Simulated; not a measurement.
# Simulated STM of Pb(100)-(2x1)-Co, hollow site, part 3 of 5

Aim: Tersoff-Hamann images and vacuum spectra of Pb(100)-(2x1)-Co, hollow site.

Plane-wave DFT, PBE-D3(BJ), built-in PAW (the session's first sound run).

So far, work function, upper face (eV): step 2 (relaxing the slab) 3.92.

### Step 3. Images and spectra (continued)

Level of this step: plane-wave DFT, PBE-D3(BJ), built-in PAW; Tersoff-Hamann images.

Band density in the ca plane at fractional y = 0.500, with atoms of Pb and Co within 0.2 Å of it.

Ten steps, logarithmic in the rise over the least value, from '0' (0.0 Å⁻³) to '9' (1.0 Å⁻³), each cell a mean:
```
00001100000000000111100000000000000000000000
00011110000000001111110000000000000000000000
00000000000000001100111000000000000000000000
00001100000000011011011000000000000000000000
00001100000000011011101000000000000000000000
00001100000000011011011000000000000000000000
00000000000000001100111000000000000000000000
00011110000000001111110000000000000000000000
00001100000000000111100000000000000000000000
00001000000000000000000000000000000000000000
00011110000000000000000001110000000000000000
00010111000000000000000122221000000000000000
00000101100000000000000246642100000000000000
00001101100000000000000269952100000000000000
00001101100000000000000269952100000000000000
00000101100000000000000246642100000000000000
00010111000000000000000122221000000000000000
00011110000000000000000001110000000000000000
00001000000000000000000000000000000000000000
```
Columns run along c (16.0 Å, from fractional 0.27 to 0.89 of the cell), rows up along a (7.0 Å). Atoms in or near the plane, at fractional coordinates: Pb at (0.33, 0.25), Pb at (0.33, 0.75), Pb at (0.53, 0.25), Pb at (0.53, 0.75), Co at (0.62, 0.25).

Band density in the ca plane at fractional y = 0.500, with atoms of Pb and Co within 0.2 Å of it.

Ten steps, logarithmic in the rise over the least value, from '0' (0.00 × 1e0 Å⁻³) to '9' (6.03 × 1e0 Å⁻³), each cell a mean:
```
00000000000000000000000000000000000000000000
00000000000000000000000000000000000000000000
00000000000000000000000000000000000000000000
00000100000000000000000000000000000000000000
00001100000000000001000000000000000000000000
00000000000000000000000000000000000000000000
00000000000000000000000000000000000000000000
00000000000000000000000000000000000000000000
00000000000000000000000000000000000000000000
00000000000000000000000000000000000000000000
00000000000000000000000001100000000000000000
00000000000000000000000122221000000000000000
00000000000000001000001246642000000000000000
00001100000000001001001379962100000000000000
00001100000000001000001379962100000000000000
00000000000000001000001246542000000000000000
00000000000000000000000122221000000000000000
00000000000000000000000001100000000000000000
00000000000000000000000000000000000000000000
```
Columns run along c (16.0 Å, from fractional 0.27 to 0.89 of the cell), rows up along a (7.0 Å). Atoms in or near the plane, at fractional coordinates: Pb at (0.33, 0.25), Pb at (0.33, 0.75), Pb at (0.53, 0.25), Pb at (0.53, 0.75), Co at (0.62, 0.25).

By hand: a state at energy E under a flat barrier decays with κ = 0.512 √(barrier in eV) Å⁻¹. For the window at +0.3 V the mean barrier is 3.88 − (+0.15) = 3.73 eV, so κ = 0.99 Å⁻¹ for states at the zone centre; the fit gives 1.07 Å⁻¹. It is larger, as for states with momentum along the surface, which decay faster.

Over the biases and setpoints the corrugation runs from 0.14 to 0.58 Å.

### Step 4. Another functional: hamiltonian.xc = "r2scan"

This step: plane-wave DFT, r2SCAN, built-in PAW; Tersoff-Hamann images, but for the change named below.

The geometry is kept and the functional is r2SCAN; other changes against the main runs: but for the change named below files, cutoff 420 → 500 and no dispersion term, which doesn't act on the electrons.

input.yaml reads:

```yaml
crystal:
  lattice:
    - [7.0003571337, 0.0, 0.0]
    - [0.0, 3.5001785669, 0.0]
    - [0.0, 0.0, 25.677481936]
  atoms:
    - { symbol: Pb, position: [0.25, 0.5, 0.331029344] }
    - { symbol: Pb, position: [0.75, 0.5, 0.331029344] }
    - { symbol: Pb, position: [0.0, 0.0, 0.4274173] }
    - { symbol: Pb, position: [0.5, 0.0, 0.4274173] }
    - { symbol: Pb, position: [0.25, 0.5, 0.5250396657] }
    - { symbol: Pb, position: [0.75, 0.5, 0.5300487236] }
    - { symbol: Pb, position: [-0.0254938523, 0.0, 0.6353466874] }
    - { symbol: Pb, position: [0.5254938523, 0.0, 0.6353466874] }
    - { symbol: Co, position: [0.25, 0.5, 0.6249228967], spin: 2.0 }
magnetization:
  spin_polarized: true
kpoints:
  mp_grid: { grid: [10, 18, 1] }
hamiltonian:
  xc: r2scan
scf:
  occupations: { method: fermi_dirac, width: 0.05 }
  convergence: { dr2_threshold: 1.0e-09 }
  n_extra_bands: 20
efield:
  axis: 3
  dipole_correction: true
  ramp_position: 0.97
  ramp_width: 0.06
output:
  band_densities: [{ e_range: [-1.0, 0] }, { e_range: [0, 1.0] }]
  write_potential: true
  write_density: true
  volumetric_format: npy
```

Launch:

```bash
$ dft run input.yaml --threads 4 --pin off --max-ram 12288MiB --backend cpu --events-out ev --progress --plain --runs-dir out
```

Numbers of over 12 decimals in the logs are rounded to 6 here.

The log of the run:

```text
[...]
Crystal: 9 atoms, lattice volume = 629.163 Å³
Basis set: ecut = 500 eV, 16009 PW (Γ), exchange–correlation on 216×108×768 points (64 copies of the dense FFT grid, shifted against one another)
Bands: 85, of which v1, the nominal top of the filled ones, is band 65 counted from 1 (64 counted from 0)
Symmetry: 4 space group operations
k-points: 60 of 180
[...]
Starting moments: Σ|m| = 2 μB on 1 of 9 sites
[...]
SCF iter   1: F=—  HF=-100493.810010 eV  |F-HF|=—  |Δ(HF+E_count)|=         —  Δρ=1.50e-2 (↑8.91e-3 ↓1.50e-2)  dr2=1.15e1  dr2_τ=1.69e-2  dr2_m=6.88e-2  M=1.416 μB ∫|m|=1.958 μB  β_m=1.00  ethr=3.10e-3  p=0.000 e·Å  D=4.58e-8 V/Å  ΔV_dip=-0.00 eV  dr2_dipole=2.81e0  V_vac-E_F(+/−)=5.12/5.12 eV  ⟨swp⟩=8.3  Hψ=45872  notcnv=0  defer=411
[...]
SCF iter  28: F=-100495.785388 eV  HF=-100495.785388 eV  |F-HF|=4.37e-11  |Δ(HF+E_count)|=  1.75e-10  Δρ=3.75e-8 (↑3.41e-8 ↓3.75e-8)  dr2=4.52e-11  dr2_τ=8.39e-14  dr2_m=5.49e-13  M=1.222 μB ∫|m|=1.859 μB  ethr=1.00e-12  p=-0.020 e·Å  D=-5.63e-3 V/Å  ΔV_dip=0.14 eV  dr2_dipole=8.34e-12  V_vac-E_F(+/−)=3.95/3.81 eV  ⟨swp⟩=3.5  Hψ=25209  notcnv=0
SCF 1 converged in 28 iterations: F = -100495.785388 eV  dr2 = 4.52e-11
[...]
this state was not tested for a lower state beside it, because the mixer in use, unlike msr1, does not test its closes by its own steps (another_mixer; see scf.mixing.algorithm and scf.lower_state_search)
SCF converged after 28 iterations
an eigenvalue changed by more than its tolerance at an iteration that met the thresholds in force, so the SCF went on 2 times, its first undamped step at iteration 26: the last check found none over its tolerance
Magnetization: 1.2221 μB (65.1110 up, 63.8890 down)
Absolute magnetization: 1.8616 μB (∫|ρ↑−ρ↓|, with the PAW one-centre terms)
[...]
Per-site moments (μB) at R_I (Å): [(0.015043, 1.443824), (-0.00763355, 1.443824), (-0.010147, 1.443824), (-0.010147, 1.443824), (-0.020395, 1.057959), (0.042718, 1.443824), (-0.012966, 1.079914), (-0.012966, 1.079914), (1.379392, 1.057959)]
Free energy (F): -100495.785388 eV
[...]
Internal energy: -100495.742826 eV  (E = F + TS)
E sigma→0 (E₀):  -100495.764107 eV
Entropy (-TS):   -0.042563 eV (-4.729 meV/atom)
Fermi energy:    2.213037 eV
Dipole field:    D = -0.005625 V/Å  (p = -0.019557 e·Å, saw-weighted, corrected)
Work function:   Φ+ = 3.9539 eV   Φ− = 3.8095 eV
[...]
--- Band table (eV; the first three rows and the last of 120) ---
  k-point 0 ↑: bands = [... 61 lower, 0.5027, 1.3558, 2.9220, 3.3664, 4.0348, 4.8063, 4.8447, 5.1544, ... 16 higher]
  k-point 1 ↑: bands = [... 61 lower, 0.5203, 1.3641, 2.9533, 3.3921, 3.9000, 4.4174, 4.8917, 5.1413, ... 16 higher]
  k-point 2 ↑: bands = [... 61 lower, 0.5697, 1.3573, 3.0321, 3.3710, 3.4650, 3.6218, 4.8946, 5.0265, ... 16 higher]
  k-point 59 ↓: bands = [... 61 lower, 1.3202, 1.5513, 1.8076, 3.0487, 3.2195, 3.3518, 3.5313, 3.5440, ... 16 higher]
--- Band densities, each state counted as filled ---
  window                                       electrons  max residual (eV)  cut levels
  e_range: [-1, 0]                   2.377778 + 3.705556             1.9e-6           0
  e_range: [0, 1]                    2.438889 + 3.316667             4.5e-5           0
```

It took 36 min on 4 threads of Arm Neoverse N1, shared host; peak memory 8.5 GiB.

Numbers from this step:

```
energy at zero smearing        : -100495.7641 eV
total moment                   : 1.222 μB
work function, upper face      : 3.954 eV
work function, lower face      : 3.810 eV
dipole along the normal        : -0.01956 e·Å
decay constant at -1 V         : 1.150 Å⁻¹
decay constant at +1 V         : 1.045 Å⁻¹
step between the vacuum levels : 0.1444 eV
```

Tip height over the top atom over a1 and a2. Constant current at the density 1.172e-03 e/Å^3, sample bias -1 V.

Ten even steps from '_' (2.17 Å) to '@' (2.66 Å):
```
@@@@##**++--::::::==++##%%@@@@@@@@@@%%########%%@@@@@@
@@%%##**++--::::--==++##%%@@@@@@@@%%%%##**####%%@@@@@@
@@%%##**++==--::--==++##%%@@@@@@@@%%##******##%%%%@@@@
@@%%##**++==------==**##%%%%@@@@%%%%##********##%%@@@@
%%%%##**++========++**##%%%%%%%%%%##****++++**##%%%%@@
%%%%##**++++======++**####%%%%%%####**++==++++**##%%%%
%%####****++++++++++**####%%%%####**++======++****##%%
######******++++++****##########**++==------==++**####
########**************########****++==--::::--==++**##
########************##########**++==--::....::--++****
**########**********########****++--::..__....--==++**
**##########******########****++==--::______..::==++**
**############**##########****++==--..______..::--++**
**############**##########****++==--..______..::--++**
**##########******########****++==--::______..::==++**
**########**********########****++--::..__....--==++**
########************##########**++==--::....::--++****
########**************########****++==--::::--==++**##
######******++++++****##########**++==------==++**####
%%####****++++++++++**####%%%%####**++======++****##%%
%%%%##**++++======++**####%%%%%%####**++==++++**##%%%%
%%%%##**++========++**##%%%%%%%%%%##****++++**##%%%%@@
@@%%##**++==------==**##%%%%@@@@%%%%##********##%%@@@@
@@%%##**++==--::--==++##%%@@@@@@@@%%##******##%%%%@@@@
@@%%##**++--::::--==++##%%@@@@@@@@%%%%##**####%%@@@@@@
@@@@##**++--::::::==++##%%@@@@@@@@@@%%########%%@@@@@@
@@@@##**==--::::::==++##%%@@@@@@@@@@%%########%%@@@@@@
```
Columns: a1 from 0 to 0.963; rows upwards: a2 from 0 to 0.963.

Tip height over the top atom over a1 and a2. Constant current at the density 1.218e-03 e/Å^3, sample bias -1 V, tip polarisation 0.4 along the up spin.

Ten even steps from '_' (2.23 Å) to '@' (2.67 Å):
```
@@%%##++--::..__..--==**%%@@@@@@@@@@%%########%%@@@@@@
@@%%##++--::......--==**##@@@@@@@@%%%%########%%@@@@@@
@@%%##++==::....::--==**##%%@@@@@@%%####****##%%%%@@@@
%%%%##++==--::::::--++**##%%@@@@%%%%##******####%%@@@@
%%##**++==--::::----++**##%%%%%%%%##****++++**##%%%%%%
%%##**++==--------==++**####%%%%####**++==++++**##%%%%
####**++====------==++****########**++======++++**####
##****++++==========++****######**++==------==++****##
******++++========++++**********++==--::::::--==++****
******++++++++==++++++++******++++==--::....::--==++**
******++++++++++++++++++****++++==--::..__....::==++++
++++++++++++++++++++++++**++++++==--..______..::--==++
++++++++++++++++++++++++++++++==--::..______..::--==++
++++++++++++++++++++++++++++++==--::..______..::--==++
++++++++++++++++++++++++**++++++==--..______..::--==++
******++++++++++++++++++****++++==--::..__....::==++++
******++++++++==++++++++******++++==--::....::--==++**
******++++========++++**********++==--::::::--==++****
##****++++==========++****######**++==------==++****##
####**++====------==++****########**++======++++**####
%%##**++==--------==++**####%%%%####**++==++++**##%%%%
%%##**++==--::::----++**##%%%%%%%%##****++++**##%%%%%%
%%%%##++==--::::::--++**##%%@@@@%%%%##******####%%@@@@
@@%%##++==::....::--==**##%%@@@@@@%%####****##%%%%@@@@
@@%%##++--::......--==**##@@@@@@@@%%%%########%%@@@@@@
@@%%##++--::..__..--==**%%@@@@@@@@@@%%########%%@@@@@@
@@%%##++--::____..::==**%%@@@@@@@@@@%%######%%%%@@@@@@
```
Columns: a1 from 0 to 0.963; rows upwards: a2 from 0 to 0.963.

Tip height over the top atom over a1 and a2. Constant current at the density 1.462e-03 e/Å^3, sample bias +1 V.

Ten even steps from '0' (2.23 Å) to '9' (2.65 Å):
```
876655444556778887766667788
776655555556778877665667788
776655555566777777655566777
776666666666777776655556777
777666666666777766554455677
777777777777777665544445666
667777777777766655433344566
667778888877766554322234456
667788888887765543221223445
567889999887765433211112345
567889999987765432100012234
567899999987765432100001234
567899999987764321000001234
567899999987764321000001234
567899999987765432100001234
567889999987765432100012234
567889999887765433211112345
667788888887765543221223445
667778888877766554322234456
667777777777766655433344566
777777777777777665544445666
777666666666777766554455677
776666666666777776655556777
776655555566777777655566777
776655555556778877665667788
876655444556778887766667788
876654444556778887766667788
```
Columns: a1 from 0 to 0.963; rows upwards: a2 from 0 to 0.963.

Tip height over the top atom over a1 and a2. Constant current at the density 1.430e-03 e/Å^3, sample bias +1 V, tip polarisation 0.4 along the up spin.

Values in Å, 12 rows by 16 columns, each cell a mean:
```
2.56 2.52 2.48 2.45 2.44 2.46 2.49 2.54 2.57 2.57 2.54 2.50 2.49 2.52 2.55 2.57
2.55 2.52 2.50 2.48 2.48 2.49 2.51 2.53 2.55 2.55 2.51 2.47 2.46 2.49 2.53 2.55
2.53 2.53 2.53 2.53 2.53 2.53 2.53 2.53 2.53 2.51 2.46 2.42 2.41 2.44 2.48 2.52
2.51 2.53 2.55 2.57 2.58 2.57 2.55 2.52 2.49 2.46 2.41 2.36 2.34 2.38 2.43 2.47
2.49 2.54 2.58 2.61 2.61 2.60 2.56 2.52 2.47 2.41 2.35 2.30 2.28 2.32 2.38 2.43
2.48 2.54 2.59 2.62 2.63 2.61 2.57 2.51 2.45 2.39 2.32 2.27 2.25 2.29 2.35 2.41
2.48 2.54 2.58 2.62 2.62 2.61 2.57 2.51 2.46 2.40 2.33 2.28 2.26 2.30 2.36 2.42
2.50 2.53 2.57 2.59 2.60 2.59 2.56 2.52 2.48 2.43 2.37 2.32 2.31 2.34 2.40 2.45
2.52 2.53 2.54 2.55 2.56 2.55 2.54 2.52 2.51 2.48 2.43 2.39 2.37 2.41 2.45 2.49
2.54 2.52 2.51 2.51 2.51 2.51 2.52 2.53 2.54 2.53 2.49 2.45 2.43 2.46 2.51 2.53
2.55 2.52 2.49 2.46 2.46 2.47 2.50 2.54 2.56 2.56 2.53 2.49 2.47 2.50 2.54 2.56
2.56 2.52 2.47 2.44 2.43 2.45 2.49 2.54 2.57 2.57 2.54 2.51 2.49 2.52 2.56 2.58
```
Columns: a1 from 0 to 0.963; rows upwards: a2 from 0 to 0.963.

Site moment by atom:

| atom | site moment (μB) |
| --- | --- |
| Pb1 | 0.02 |
| Pb2 | -0.01 |
| Pb3 | -0.01 |
| Pb4 | -0.01 |
| Pb5 | -0.02 |
| Pb6 | 0.04 |
| Pb7 | -0.01 |
| Pb8 | -0.01 |
| Co9 | 1.38 |

The work function comes to 3.95 eV, +0.07 eV from the first level.

[end of part 3 of 5]

[Logs are printed without paths, hosts, clocks, repeated set-up lines and the standing remarks that a program may print on its own settings, such as how far it seeks lower states.]

[Hosts, paths, dates, database ids (printed as entryN), source tags and the programs' standing remarks are cut or masked in the printed files.]
